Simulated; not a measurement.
# PtSeS monolayer, Janus under uniaxial strain along a, the zigzag direction, with the width clamped

Wanted: the shifts of the zone-centre modes of PtSeS monolayer, Janus with strain.

Main program and level: unnamed code; DFT PBEsol, scalar-relativistic, plane waves, PAW; PAW set soft_1.

Most raw output is cut from this account.

### Step 1. The starting structure

The cell holds 3 atoms: 1 Pt, 1 S and 1 Se. Cell: a = 3.650 Å, b = 3.650 Å, c = 30.000 Å, α = 90.0°, β = 90.0°, γ = 120.0°. Vacuum lies along c. The height across the vacuum is the one that the program set for its solve, not the one typed.

As a file:

```cif
data_structure
_symmetry_space_group_name_H-M 'P 1'
_symmetry_Int_Tables_number 1
_cell_length_a 3.6500
_cell_length_b 3.6500
_cell_length_c 30.0000
_cell_angle_alpha 90.000
_cell_angle_beta 90.000
_cell_angle_gamma 120.000
_cell_volume 346.13
loop_
_atom_site_label
_atom_site_type_symbol
_atom_site_fract_x
_atom_site_fract_y
_atom_site_fract_z
_atom_site_occupancy
Pt1 Pt 0.00000 0.00000 0.33333 1
S2 S 0.33333 0.66667 0.38333 1
Se3 Se 0.66667 0.33333 0.28000 1
```

### Step 2. A rough relaxation first

A rough relaxation comes first, because large forces or stress need no tight tolerances yet. The program lengthens the typed cell of 20.0 Å along the normal to 30.0 Å, as its cut-off of the electrostatics needs, and moves no atom.

input.yaml

```yaml
crystal:
  lattice:
    - [3.65, 0.0, 0.0]
    - [-1.825, 3.16099, 0.0]
    - [0.0, 0.0, 20.0]
  atoms:
    - { symbol: Pt, position: [0.0, 0.0, 0.5] }
    - { symbol: S, position: [0.333333, 0.666667, 0.575] }
    - { symbol: Se, position: [0.666667, 0.333333, 0.42] }
  periodic: [true, true, false]
kpoints:
  mp_grid: { grid: [6, 6, 1] }
hamiltonian:
  xc: pbesol
  pseudopotentials: { kind: paw, paw: { folder: soft_1 }, xc_functional: pbe }
scf:
  occupations: { method: gaussian, width: 0.1 }
output:
  forces: true
  stress: true
  eigenvalues: true
relax:
  adjacent_minimum: "off"
  f_tol: 0.05
  max_steps: 80
  cell: { stress_2d_tol: 0.02 }
```

On the command line:

```bash
dft run input.yaml --threads 4 --pin off --max-ram 16384MiB --backend cpu --events-out ev --progress --plain --runs-dir out
```

Elapsed: 11 s, on 4 threads of Arm Neoverse V2, shared host; peak memory 0.64 GiB; 41 s of CPU time.

The steps of the relaxation:

```csv
step,energy less that of the first step (eV),largest force component (eV/Å),volume (Å³)
1,0.0000,2.9513,346.13
2,-0.8820,1.2604,341.22
3,-0.9750,0.5872,336.75
4,-1.0005,0.0574,340.18
5,-1.0008,0.0026,340.02
6*,-1.0005,0.0026,340.02
```

Relaxation steps marked * repeat the geometry before them on a plane-wave basis chosen anew for their cell, so energy and pressure can jump there.

The run keeps the 6 symmetry operations that it works with, so distortions that break them were not tested.

```csv
cell as run,before,after,change
a (Å),3.650,3.618,-0.9 %
b (Å),3.650,3.618,-0.9 %
```

The atoms that moved most (Å, along periodic axes as changes of fractional coordinates times the final cell, across vacuum about the mean position):

```csv
atom,dx,dy,dz,length
S2,0.000,0.000,-0.298,0.298
Se3,0.000,0.000,0.288,0.288
Pt1,0.000,0.000,0.011,0.011
```

Final coordinates:

```xyz
3
Lattice="3.6177 0.0000 0.0000 -1.8088 3.1330 0.0000 0.0000 0.0000 30.0000" Properties=species:S:1:pos:R:3
Pt    0.0000    0.0000   10.0108
S     0.0000    2.0887   11.2016
Se    1.8088    1.0443    8.6875
```

A gap read on the k-mesh alone can miss the band edges.

Numbers from this step:

```yaml
gap_on_the_k_mesh: 1.692 eV
area_per_atom: 3.778 Å²
```

The relaxation ends with a largest force component of 0.0026 eV/Å.

### Step 3. Relaxation

Harmonic phonons are second derivatives at a point where the forces vanish, and they are wanted at zero stress, so atoms and cell are relaxed first.

input.yaml

```yaml
crystal:
  lattice:
    - [3.617657544, 0.0, 0.0]
    - [-1.808828772, 3.1329833353, 0.0]
    - [0.0, 0.0, 30.0]
  atoms:
    - { symbol: Pt, position: [0.0, 0.0, 0.3336946705] }
    - { symbol: S, position: [0.3333333333, 0.6666666667, 0.3733870148] }
    - { symbol: Se, position: [0.6666666667, 0.3333333333, 0.2895849814] }
  periodic: [true, true, false]
kpoints:
  mp_grid: { grid: [9, 9, 1] }
hamiltonian:
  xc: pbesol
  pseudopotentials: { kind: paw, paw: { folder: soft_1 }, xc_functional: pbe }
scf:
  occupations: { method: gaussian, width: 0.02 }
output:
  forces: true
  stress: true
  eigenvalues: true
  write_density: true
  write_potential: true
  elf: true
  volumetric_format: npy
relax:
  adjacent_minimum: "off"
  f_tol: 0.005
  max_steps: 80
  cell: { stress_2d_tol: 0.02 }
```

Wall time 12 s (4 threads); peak memory 0.66 GiB; 46 s of CPU time.

Little changed from the start: no atom moved by 0.005 Å and no cell edge by 0.1 %.

This step gave:

- gap on the k-mesh: 1.515 eV
- area per atom: 3.775 Å²

ELF in the ac plane at fractional y = 0.333, with atoms of Se within 0.2 Å of it. It is the smooth field of the valence electrons, not physical close to the nuclei.

Ten even steps from '_' (0.00) to '@' (0.79), each cell a mean:
```
____________________________
____________________________
____________________________
____________________________
____________________________
____________________________
____________________________
____________________________
____________________________
____________________________
____________________________
____________________________
____________________________
..::::::....________________
**##%%%%**==::__________..--
==++++++++--::..........::--
==------==**####**++++####**
++::__..==##@@@@@@%%%%@@@@@@
..________::==**######**++--
____________________________
____________________________
____________________________
____________________________
____________________________
```
Columns run along a (3.6 Å), rows up along c (30.0 Å). Atoms in or near the plane, at fractional coordinates: Se at (0.67, 0.29).

Electrostatic potential energy in the ac plane at fractional y = 0.333, with atoms of Se within 0.2 Å of it. With pseudopotentials it is smooth inside the atoms' cores, unlike the true potential.

Values in eV, 24 rows by 14 columns, each cell a mean:
```
  0   0   0   0   0   0   0   0   0   0   0   0   0   0
  0   0   0   0   0   0   0   0   0   0   0   0   0   0
  0   0   0   0   0   0   0   0   0   0   0   0   0   0
  0   0   0   0   0   0   0   0   0   0   0   0   0   0
  0   0   0   0   0   0   0   0   0   0   0   0   0   0
  0   0   0   0   0   0   0   0   0   0   0   0   0   0
  0   0   0   0   0   0   0   0   0   0   0   0   0   0
  0   0   0   0   0   0   0   0   0   0   0   0   0   0
  0   0   0   0   0   0   0   0   0   0   0   0   0   0
  0   0   0   0   0   0   0   0   0   0   0   0   0   0
  0   0   0   0   0   0   0   0   0   0   0   0   0   0
  0   0   0   0   0   0   0   0   0   0   0   0   0   0
  0   0   0   0   0   0   0   0   0   0   0   0   0   0
  0   0   0   0   0   0   0   0   0   0   0   0   0   0
 -3  -4  -5  -4  -4  -2  -2  -1  -1  -1  -1  -1  -1  -2
 -7 -10 -11 -10  -8  -6  -4  -3  -2  -2  -2  -3  -3  -5
 -7  -7  -7  -7  -7  -8 -10 -10  -8  -7  -7 -10 -10  -9
 -3  -2  -2  -2  -3  -5  -8 -10  -8  -7  -7 -10  -9  -7
 -1  -1  -1  -1  -1  -1  -1  -1  -1  -1  -1  -1  -1  -1
  0   0   0   0   0   0   0   0   0   0   0   0   0   0
  0   0   0   0   0   0   0   0   0   0   0   0   0   0
  0   0   0   0   0   0   0   0   0   0   0   0   0   0
  0   0   0   0   0   0   0   0   0   0   0   0   0   0
  0   0   0   0   0   0   0   0   0   0   0   0   0   0
```
Columns run along a (3.6 Å; values clipped at the 3rd and 97th percentile), rows up along c (30.0 Å). Atoms in or near the plane, at fractional coordinates: Se at (0.67, 0.29).

Valence density in the ac plane at fractional y = 0.333, with atoms of Se within 0.2 Å of it. It is the smooth field of the valence electrons, not physical close to the nuclei.

Values in e/Å³, 24 rows by 14 columns, each cell a mean:
```
 0  0  0  0  0  0  0  0  0  0  0  0  0  0
 0  0  0  0  0  0  0  0  0  0  0  0  0  0
 0  0  0  0  0  0  0  0  0  0  0  0  0  0
 0  0  0  0  0  0  0  0  0  0  0  0  0  0
 0  0  0  0  0  0  0  0  0  0  0  0  0  0
 0  0  0  0  0  0  0  0  0  0  0  0  0  0
 0  0  0  0  0  0  0  0  0  0  0  0  0  0
 0  0  0  0  0  0  0  0  0  0  0  0  0  0
 0  0  0  0  0  0  0  0  0  0  0  0  0  0
 0  0  0  0  0  0  0  0  0  0  0  0  0  0
 0  0  0  0  0  0  0  0  0  0  0  0  0  0
 0  0  0  0  0  0  0  0  0  0  0  0  0  0
 0  0  0  0  0  0  0  0  0  0  0  0  0  0
 0  0  0  0  0  0  0  0  0  0  0  0  0  0
 0  0  0  0  0  0  0  0  0  0  0  0  0  0
 0  1  1  1  0  0  0  0  0  0  0  0  0  0
 0  0  0  0  0  0  1  1  6 13  9  2  1  0
 0  0  0  0  0  0  0  1  5 10  8  2  1  0
 0  0  0  0  0  0  0  0  0  0  0  0  0  0
 0  0  0  0  0  0  0  0  0  0  0  0  0  0
 0  0  0  0  0  0  0  0  0  0  0  0  0  0
 0  0  0  0  0  0  0  0  0  0  0  0  0  0
 0  0  0  0  0  0  0  0  0  0  0  0  0  0
 0  0  0  0  0  0  0  0  0  0  0  0  0  0
```
Columns run along a (3.6 Å), rows up along c (30.0 Å). Atoms in or near the plane, at fractional coordinates: Se at (0.67, 0.29).

### Step 4. Tight relaxation

Phonons need small forces and stress, so the relaxation is finished with tight tolerances on 9×9×1 k points.

input.yaml, the sections that differ from step 3:

```yaml
crystal:
  lattice:
    - [3.6160635727, 0.0, 0.0]
    - [-1.8080317863, 3.1316029157, 0.0]
    - [0.0, 0.0, 30.0]
  atoms:
    - { symbol: Pt, position: [0.0, 0.0, 0.3337084217] }
    - { symbol: S, position: [0.3333333333, 0.6666666667, 0.3734376952] }
    - { symbol: Se, position: [0.6666666667, 0.3333333333, 0.2895205498] }
  periodic: [true, true, false]
scf:
  occupations: { method: fixed }
relax:
  adjacent_minimum: "off"
  f_tol: 0.001
  max_steps: 60
  cell: { stress_2d_tol: 0.002 }
# kpoints, hamiltonian, output: as in step 3
```

Wall time 9.7 s (4 threads); peak memory 0.65 GiB; 36 s of CPU time.

Little changed from the start: no atom moved by 0.005 Å and no cell edge by 0.1 %.

ELF in the ac plane at fractional y = 0.000, with atoms of Pt within 0.2 Å of it. It is the smooth field of the valence electrons, not physical close to the nuclei.

Values, 24 rows by 14 columns, each cell a mean:
```
0.00 0.00 0.00 0.00 0.00 0.00 0.00 0.00 0.00 0.00 0.00 0.00 0.00 0.00
0.00 0.00 0.00 0.00 0.00 0.00 0.00 0.00 0.00 0.00 0.00 0.00 0.00 0.00
0.00 0.00 0.00 0.00 0.00 0.00 0.00 0.00 0.00 0.00 0.00 0.00 0.00 0.00
0.00 0.00 0.00 0.00 0.00 0.00 0.00 0.00 0.00 0.00 0.00 0.00 0.00 0.00
0.00 0.00 0.00 0.00 0.00 0.00 0.00 0.00 0.00 0.00 0.00 0.00 0.00 0.00
0.00 0.00 0.00 0.00 0.00 0.00 0.00 0.00 0.00 0.00 0.00 0.00 0.00 0.00
0.00 0.00 0.00 0.00 0.00 0.00 0.00 0.00 0.00 0.00 0.00 0.00 0.00 0.00
0.00 0.00 0.00 0.00 0.00 0.00 0.00 0.00 0.00 0.00 0.00 0.00 0.00 0.00
0.00 0.00 0.00 0.00 0.00 0.00 0.00 0.00 0.00 0.00 0.00 0.00 0.00 0.00
0.00 0.00 0.00 0.00 0.00 0.00 0.00 0.00 0.00 0.00 0.00 0.00 0.00 0.00
0.00 0.00 0.00 0.00 0.00 0.00 0.00 0.00 0.00 0.00 0.00 0.00 0.00 0.00
0.00 0.00 0.00 0.00 0.00 0.00 0.00 0.00 0.00 0.00 0.00 0.00 0.00 0.00
0.00 0.00 0.00 0.00 0.00 0.00 0.01 0.01 0.01 0.00 0.00 0.00 0.00 0.00
0.00 0.00 0.01 0.03 0.07 0.14 0.21 0.23 0.19 0.12 0.06 0.02 0.01 0.00
0.13 0.13 0.13 0.21 0.36 0.54 0.63 0.65 0.61 0.50 0.33 0.17 0.13 0.13
0.56 0.52 0.44 0.36 0.33 0.37 0.38 0.38 0.38 0.36 0.33 0.38 0.46 0.53
0.50 0.46 0.39 0.35 0.38 0.43 0.44 0.43 0.44 0.42 0.36 0.35 0.40 0.47
0.09 0.09 0.12 0.23 0.40 0.57 0.65 0.67 0.64 0.53 0.37 0.19 0.11 0.09
0.00 0.00 0.01 0.03 0.08 0.16 0.22 0.24 0.21 0.14 0.07 0.02 0.01 0.00
0.00 0.00 0.00 0.00 0.00 0.01 0.01 0.01 0.01 0.00 0.00 0.00 0.00 0.00
0.00 0.00 0.00 0.00 0.00 0.00 0.00 0.00 0.00 0.00 0.00 0.00 0.00 0.00
0.00 0.00 0.00 0.00 0.00 0.00 0.00 0.00 0.00 0.00 0.00 0.00 0.00 0.00
0.00 0.00 0.00 0.00 0.00 0.00 0.00 0.00 0.00 0.00 0.00 0.00 0.00 0.00
0.00 0.00 0.00 0.00 0.00 0.00 0.00 0.00 0.00 0.00 0.00 0.00 0.00 0.00
```
Columns run along a (3.6 Å), rows up along c (30.0 Å). Atoms in or near the plane, at fractional coordinates: Pt at (0.00, 0.33).

Valence density in the ac plane at fractional y = 0.000, with atoms of Pt within 0.2 Å of it. It is the smooth field of the valence electrons, not physical close to the nuclei.

Ten steps, logarithmic in the rise over the least value, from '_' (0.00 × 1e0 e/Å³) to '@' (6.42 × 1e0 e/Å³), each cell a mean:
```
____________________________
____________________________
____________________________
____________________________
____________________________
____________________________
____________________________
____________________________
____________________________
____________________________
____________________________
____________________________
____________________________
____________________________
::::..::::::------::::::..::
@@@@%%**==--------====##%%@@
@@%%##++==--------====**##%%
........::::------::::......
____________________________
____________________________
____________________________
____________________________
____________________________
____________________________
```
Columns run along a (3.6 Å), rows up along c (30.0 Å). Atoms in or near the plane, at fractional coordinates: Pt at (0.00, 0.33).

Electrostatic potential energy in the ac plane at fractional y = 0.000, with atoms of Pt within 0.2 Å of it. With pseudopotentials it is smooth inside the atoms' cores, unlike the true potential.

Values in eV, 24 rows by 14 columns, each cell a mean:
```
  0   0   0   0   0   0   0   0   0   0   0   0   0   0
  0   0   0   0   0   0   0   0   0   0   0   0   0   0
  0   0   0   0   0   0   0   0   0   0   0   0   0   0
  0   0   0   0   0   0   0   0   0   0   0   0   0   0
  0   0   0   0   0   0   0   0   0   0   0   0   0   0
  0   0   0   0   0   0   0   0   0   0   0   0   0   0
  0   0   0   0   0   0   0   0   0   0   0   0   0   0
  0   0   0   0   0   0   0   0   0   0   0   0   0   0
  0   0   0   0   0   0   0   0   0   0   0   0   0   0
  0   0   0   0   0   0   0   0   0   0   0   0   0   0
  0   0   0   0   0   0   0   0   0   0   0   0   0   0
  0   0   0   0   0   0   0   0   0   0   0   0   0   0
  0   0   0   0   0   0   0   0   0   0   0   0   0   0
  0   0   0   0   0   0   0   0   0   0   0   0   0   0
 -2  -2  -2  -2  -2  -3  -4  -5  -4  -3  -2  -2  -2  -2
-16 -16 -15 -13  -9  -6  -5  -5  -5  -6 -10 -14 -15 -16
-14 -14 -13 -11  -8  -7  -7  -7  -7  -7  -9 -12 -13 -14
 -2  -2  -2  -2  -3  -4  -6  -6  -5  -4  -3  -2  -2  -2
  0  -1  -1  -1  -1  -1  -1  -1  -1  -1  -1  -1  -1  -1
  0   0   0   0   0   0   0   0   0   0   0   0   0   0
  0   0   0   0   0   0   0   0   0   0   0   0   0   0
  0   0   0   0   0   0   0   0   0   0   0   0   0   0
  0   0   0   0   0   0   0   0   0   0   0   0   0   0
  0   0   0   0   0   0   0   0   0   0   0   0   0   0
```
Columns run along a (3.6 Å; values clipped at the 3rd and 97th percentile), rows up along c (30.0 Å). Atoms in or near the plane, at fractional coordinates: Pt at (0.00, 0.33).

The largest force component left is 0.41 meV/Å, within the tolerances set.

### Step 5. Modes at rest

Phonons follow from the second derivative of the energy, found here by linear response.

The modes at rest are the reference of the series.

input.yaml, the sections that differ from step 4:

```yaml
crystal:
  lattice:
    - [3.6159816608, 0.0, 0.0]
    - [-1.8079908304, 3.1315319779, 0.0]
    - [0.0, 0.0, 30.0]
  atoms:
    - { symbol: Pt, position: [0.0, 0.0, 0.3337077717] }
    - { symbol: S, position: [0.3333333333, 0.6666666667, 0.373437512] }
    - { symbol: Se, position: [0.6666666667, 0.3333333333, 0.289521383] }
  periodic: [true, true, false]
output:
  eigenvalues: true
phonons:
  method: dfpt
# kpoints, hamiltonian, scf: as in step 4
# relax: removed
```

Wall time 49 s (4 threads); peak memory 1.2 GiB; 3.1 min of CPU time.

This step gave:

* sum-rule residual before enforcement: 3.57e-5 eV/Å²
* point group: 3m
* highest optical mode at the zone centre (no LO-TO term): 319.9 cm⁻¹
* lowest optical zone-centre mode: 208.9 cm⁻¹

Without the LO-TO term. Patterns of degenerate modes are one choice out of their space. Modes at Γ, with each element's share of the kinetic energy:

```csv
mode,frequency (cm⁻¹),symmetry,Pt %,S %,Se %
1,0.0,acoustic,64,10,26
2,0.0,acoustic,64,10,26
3,0.0,acoustic,64,10,26
4,208.9,E,18,8,73
5,208.9,E,18,8,73
6,224.1,A1,23,2,74
7,295.2,E,18,81,1
8,295.2,E,18,81,1
9,319.9,A1,13,87,0
```

Displacements in mode 5 (208.9 cm⁻¹), the largest set to 1:
```
Pt1 -0.32  0.00  0.00
S2  -0.53  0.00  0.00
Se3  1.00  0.00  0.00
```

Displacements in mode 6 (224.1 cm⁻¹), the largest set to 1:
```
Pt1  0.00  0.00 -0.36
S2   0.00  0.00 -0.28
Se3  0.00  0.00  1.00
```

Before it was imposed, the acoustic sum rule was missed by 3.6e-5 eV/Å². Small misses are needed for a sound result but don't prove that mesh and cutoff are converged. The lowest optical mode is real, 209 cm⁻¹.

### Step 6. A member of the series: uniaxial strain of +5 % along a, the zigzag direction, with the width clamped

The cell takes a uniaxial strain of +5 % along a, the zigzag direction, with the width clamped. The cell is held, and the atoms relax in it.

input.yaml, the sections that differ from step 5:

```yaml
crystal:
  lattice:
    - [3.7967807438, 0.0, 0.0]
    - [-1.8983903719, 3.1315319779, 0.0]
    - [0.0, 0.0, 30.0]
  atoms:
    - { symbol: Pt, position: [0.0004340359, 0.0008680717, 0.3336067945] }
    - { symbol: S, position: [0.3369223445, 0.6738446889, 0.3721158639] }
    - { symbol: Se, position: [0.6626436197, 0.3252872394, 0.2909440084] }
  periodic: [true, true, false]
output:
  forces: true
  stress: true
  eigenvalues: true
relax:
  adjacent_minimum: "off"
  f_tol: 0.001
  max_steps: 60
# kpoints, hamiltonian, scf: as in step 5
# phonons: removed
```

The job ended after 22 s (4 threads; peak memory 0.73 GiB; 85 s of CPU time).

Step by step:

```csv
step,energy less that of the first step (eV),largest force component (eV/Å)
1,0.0000,0.1249
2,-0.0007,0.1046
3,-0.0014,0.0054
4,-0.0014,0.0006
```

Forces are held to the 2 operations that the run works with; a distortion that breaks them can't arise in this run.

The atoms that moved most (Å):

```csv
atom,dx,dy,dz,length
Se3,0.000,-0.005,0.010,0.011
S2,0.000,0.004,-0.009,0.010
```

The relaxed structure:

```
Pt S Se
1.0
     3.79678    0.00000    0.00000
    -1.89839    3.13153    0.00000
     0.00000    0.00000   30.00000
Pt S Se
1 1 1
Direct
  0.00057 0.00113 0.33358
  0.33764 0.67527 0.37180
  0.66180 0.32359 0.29128
```

This step gave:

```
gap on the k-mesh : 1.296 eV
area per atom     : 3.963 Å²
```

The largest force component left is 0.56 meV/Å.

### Step 7. Modes of this member: uniaxial strain of +5 % along a, the zigzag direction, with the width clamped

The zone-centre modes follow for uniaxial strain of +5 % along a, the zigzag direction, with the width clamped.

input.yaml, the sections that differ from step 6:

```yaml
crystal:
  lattice:
    - [3.7967807438, 0.0, 0.0]
    - [-1.8983903719, 3.1315319779, 0.0]
    - [0.0, 0.0, 30.0]
  atoms:
    - { symbol: Pt, position: [0.0005670011, 0.0011340022, 0.3335833119] }
    - { symbol: S, position: [0.3376355284, 0.6752710569, 0.3717992283] }
    - { symbol: Se, position: [0.6617974704, 0.3235949409, 0.2912841265] }
  periodic: [true, true, false]
output:
  eigenvalues: true
phonons:
  method: dfpt
# kpoints, hamiltonian, scf: as in step 6
# relax: removed
```

Wall time 73 s (4 threads); peak memory 1.3 GiB.

Numbers from this step:

```
sum-rule residual before enforcement                    : 1.50e-4 eV/Å²
point group                                             : m
highest optical mode at the zone centre (no LO-TO term) : 310.3 cm⁻¹
lowest optical zone-centre mode                         : 199.2 cm⁻¹
```

Without the LO-TO term. Patterns of degenerate modes are one choice out of their space. Modes at Γ, with each element's share of the kinetic energy:

```csv
mode,frequency (cm⁻¹),symmetry,Pt %,S %,Se %
1,0.0,acoustic,64,10,26
2,0.0,acoustic,64,10,26
3,0.0,acoustic,64,10,26
4,199.2,A'',20,6,74
5,207.2,A',21,5,74
6,220.8,A',22,4,74
7,266.4,A'',16,84,0
8,286.6,A',16,84,0
9,310.3,A',14,86,0
```

Displacements in mode 4 (199.2 cm⁻¹), the largest set to 1:
```
Pt1 -0.33  0.00  0.00
S2  -0.45  0.00  0.00
Se3  1.00  0.00  0.00
```

Displacements in mode 9 (310.3 cm⁻¹), the largest set to 1:
```
Pt1  0.00 -0.03 -0.16
S2   0.00  0.18  1.00
Se3  0.00  0.01  0.00
```

The lowest optical mode is real, 199 cm⁻¹, and the highest lies at 310.3 cm⁻¹.

Between step 5 and this run (strain 5 %) the value for the highest optical mode at the zone centre (no LO-TO term) moves from 320 cm⁻¹ to 310 cm⁻¹ (-3 %).

(Part 1 of 2 ends here.)

[Logs are printed without paths, hosts, clocks, repeated set-up lines and the standing remarks that a program may print on its own settings, such as how far it seeks lower states.]

[Hosts, paths, dates, database ids (printed as entryN), source tags and the programs' standing remarks are cut or masked in the printed files.]
